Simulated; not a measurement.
# 2H-TaSe2 monolayer in a perpendicular field, part 3 of 3

Aim: how the 2H-TaSe2 monolayer screens a field along its normal, and what the field does to its bands. A positive field points along +c.

Plane-wave DFT, LDA, built-in PAW.

So far. Step 7 (Single point, field -0.3 V/Å): The dipole is -0.0924 e·Å. Step 8 (Response, atoms held): The induced dipole is that of a conductor 5.58 Å thick.

## Step 9: A changed input: efield.amplitude = -0.1

This step: plane-wave DFT, LDA, built-in PAW.

A run with a changed input: it repeats the earlier run at 0.1 V/Å with efield.amplitude from 0.1 to -0.1.

input.yaml reads:

```yaml
crystal:
  lattice:
    - [3.3950420433, 0.0, 0.0]
    - [-1.6975210216, 2.9401926564, 0.0]
    - [0.0, 0.0, 21.3151794906]
  atoms:
    - { symbol: Se, position: [0.3333333333, 0.6666666667, 0.4222343051] }
    - { symbol: Ta, position: [0.0, 0.0, 0.5] }
    - { symbol: Se, position: [0.3333333333, 0.6666666667, 0.5777656949] }
kpoints:
  mp_grid: { grid: [18, 18, 1] }
  band_path:
    path: [[0, 0, 0], [0.5, 0, 0], [0.33333333, 0.33333333, 0], [0, 0, 0]]
    npoints: 16
hamiltonian:
  xc: lda
scf:
  occupations: { method: fermi_dirac, width: 0.02585 }
  convergence: { dr2_threshold: 1.0e-10 }
efield:
  axis: 3
  dipole_correction: true
  ramp_position: 0.97
  ramp_width: 0.06
  amplitude: -0.1
output:
  write_potential: true
  write_density: true
  volumetric_format: npy
```

The run is started by

```console
$ dft run input.yaml --threads 2 --pin off --max-ram 3072MiB --backend cpu --events-out ev --progress --plain --runs-dir out
```

Numbers of over 12 decimals in the logs are rounded to 6 here.

Output:

```text
[...]
Crystal: 3 atoms, lattice volume = 212.770 Å³
Basis set: ecut = 420 eV, 4187 PW (Γ)
Bands: 27, of which v1, the nominal top of the filled ones, is band 23 counted from 1 (22 counted from 0)
Symmetry: 6 space group operations
k-points: 37 of 324 (time reversal used)
[...]
SCF iter  11: F=-20451.481876 eV  HF=-20451.481876 eV  |F-HF|=1.20e-10  |Δ(HF+E_count)|=   2.56e-9  Δρ=1.32e-7  dr2=2.22e-11  ethr=1.00e-12  p=-0.031 e·Å  D=-2.62e-2 V/Å  ΔV_dip=0.56 eV  dr2_dipole=5.25e-14  V_vac-E_F(+/−)=4.93/6.30 eV  ⟨swp⟩=5.1  Hψ=3390  notcnv=0
SCF 1 converged in 11 iterations: F = -20451.481876 eV  dr2 = 2.22e-11
[...]
SCF converged after 11 iterations
Free energy (F): -20451.481876 eV
[...]
Internal energy: -20451.475621 eV  (E = F + TS)
E sigma→0 (E₀):  -20451.478749 eV
Entropy (-TS):   -0.006255 eV (-2.085 meV/atom)
Fermi energy:    -0.557422 eV
Dipole field:    D = -0.026193 V/Å  (p = -0.030799 e·Å, saw-weighted, corrected)
Work function:   not extracted (applied field tilts the vacuum); planar V_es + V_field profile in the machine report
[...]
--- Band table (eV; the first three rows and the last of 37) ---
  k-point 0: bands = [... 19 lower, -2.1796, -1.3353, -1.3353, 0.0890, 2.8514, 2.8514, 2.9846, 2.9846]
  k-point 1: bands = [... 19 lower, -2.2892, -1.4162, -1.3250, 0.0673, 2.7548, 2.7811, 2.9358, 2.9475]
  k-point 2: bands = [... 19 lower, -2.3259, -1.6302, -1.3570, -0.0191, 2.4466, 2.6082, 2.8150, 3.1958]
  k-point 36: bands = [... 19 lower, -3.8491, -3.3127, -2.2710, 0.1451, 1.7225, 3.2231, 3.8308, 5.0574]
```

It took 25 s on 2 threads of AMD EPYC 7R43, shared host; peak memory 0.55 GiB.

Numbers from this step:

- energy at zero smearing: -20451.4787 eV
- dipole along the normal: -0.03080 e·Å

Electronic bands along the path, in eV, zero at the Fermi level:

| point | band 19 | band 20 | band 21 | band 22 | band 23 | band 24 | band 25 | band 26 |
| --- | --- | --- | --- | --- | --- | --- | --- | --- |
| Γ | -1.92 | -1.62 | -0.78 | -0.78 | 0.65 | 3.41 | 3.41 | 3.54 |
| halfway | -3.07 | -1.81 | -1.28 | -1.20 | -0.12 | 2.75 | 3.07 | 3.43 |
| M | -3.65 | -2.51 | -1.53 | -0.77 | -0.35 | 3.35 | 3.66 | 4.22 |
| halfway | -3.55 | -2.73 | -2.33 | -1.55 | 0.23 | 2.99 | 3.92 | 4.23 |
| K | -3.86 | -3.29 | -2.76 | -1.71 | 0.70 | 2.28 | 3.78 | 4.39 |
| halfway | -3.19 | -2.59 | -1.64 | -0.90 | -0.07 | 2.48 | 3.26 | 3.31 |
| Γ | -1.92 | -1.62 | -0.78 | -0.78 | 0.65 | 3.41 | 3.41 | 3.54 |

| quantity | this run | earlier run | difference |
| --- | --- | --- | --- |
| dipole along the normal (e·Å) | -0.03080 | 0.03080 | -0.062 |

The applied field differs, and the slope found earlier predicts a dipole of -0.0309 e·Å; this run gives -0.0308 e·Å, in line with it.

## Step 10: A changed input

An input spoilt on purpose, to show how the run answers: it repeats the earlier run at 0.1 V/Å with efield.axis from 3 to 2, and scf.max_iter set to 80.

Edit input.yaml of step 9 so:

```diff
@@ -19,4 +19,5 @@
   convergence: { dr2_threshold: 1.0e-10 }
+  max_iter: 80
 efield:
-  axis: 3
+  axis: 2
   dipole_correction: true
@@ -24,3 +25,3 @@
   ramp_width: 0.06
-  amplitude: -0.1
+  amplitude: 0.1
 output:
```

Output:

```text
Engine: dft, x86_64-unknown-linux-gnu
Pseudopotentials: kind: paw
Pseudopotential: Se, paw, valence charge 16, recommended cutoff 420 eV (normal), Se.paw
Pseudopotential: Ta, paw, valence charge 13, recommended cutoff 420 eV (normal), Ta.paw
Functional definition: SPW92
  exchange = slater_x
  correlation = pw_c
Crystal: 3 atoms, lattice volume = 212.770 Å³
Basis set: ecut = 420 eV, 4187 PW (Γ)
Bands: 27, of which v1, the nominal top of the filled ones, is band 23 counted from 1 (22 counted from 0)
Symmetry: 4 space group operations
k-points: 91 of 324 (time reversal used)
Non-local potential: Se, projectors of the file, l = 0: 2, l = 1: 2, l = 2: 3, l = 3: 1
Non-local potential: Ta, projectors of the file, l = 0: 3, l = 1: 2, l = 2: 2, l = 3: 1
PAW form: soft (Blöchl's): semilocal exchange-correlation on the pseudo side does not see the compensation charge
PAW frozen core: Se, regenerated for the run's functional, and the local potential with it (the file was generated under x = pbe(κ = 0.804, μ = 0.219515), c = pbe(β = 0.066725))
PAW frozen core: Ta, regenerated for the run's functional, and the local potential with it (the file was generated under x = pbe(κ = 0.804, μ = 0.219515), c = pbe(β = 0.066725))
PAW one-centre angular grid: Se, 590 points (default); XC on 64 Gauss nodes
PAW one-centre angular grid: Ta, 590 points (default); XC on 64 Gauss nodes
Initial density: superposition of atomic densities (neutral atoms: chi_scale 0, normalization atom, screened)
Initial wavefunctions: pseudopotential atomic-orbital guess
Functional: x = slater, c = lda
Error: efield: ion 1 (Ta) at fractional coordinate 0.0000 along the field axis lies inside the sawtooth ramp with 2 of the planes that the density is read on at each end, [0.8867, 0.1133] — the ramp must sit in vacuum (an ion there feels the fictitious reversed slope); set or move the ramp (efield.ramp_position / ramp_width) or move the geometry
```

Elapsed: 0.96 s, on 2 threads; peak memory 0.42 GiB.

The program refused the input before any cycle.

The program's message: “Error: efield: ion 1 (Ta) at fractional coordinate 0.0000 along the field axis lies inside the sawtooth ramp with 2 of the planes that the density is read on at each end, [0.8867, 0.1133] — the ramp m …”

The fault put into the input: the field along an axis without vacuum.

## Step 11: Results

```json
{"gap without field": "none", "work function, upper face": "5.63 eV", "equivalent conductor thickness, atoms held": "5.58 Å"}
```

What this shows: The induced dipole equals that of a perfect conductor 5.58 Å thick, while the outer atoms lie 3.32 Å apart. There is no gap over 0.03 eV, with or without the field. The main runs have no spin polarisation; a magnetic state could lie lower and would change these results. Spin-orbit coupling is left out, which matters for the bands of elements this heavy.

[Logs are printed without paths, hosts, clocks, repeated set-up lines and the standing remarks that a program may print on its own settings, such as how far it seeks lower states.]

[Hosts, paths, dates, database ids (printed as entryN), source tags and the programs' standing remarks are cut or masked in the printed files.]

[Maps of the electrostatic potential energy from the program leave out the sawtooth potential of an applied field or a dipole correction, so their vacuum need not be flat; planar profiles and work functions include it.]
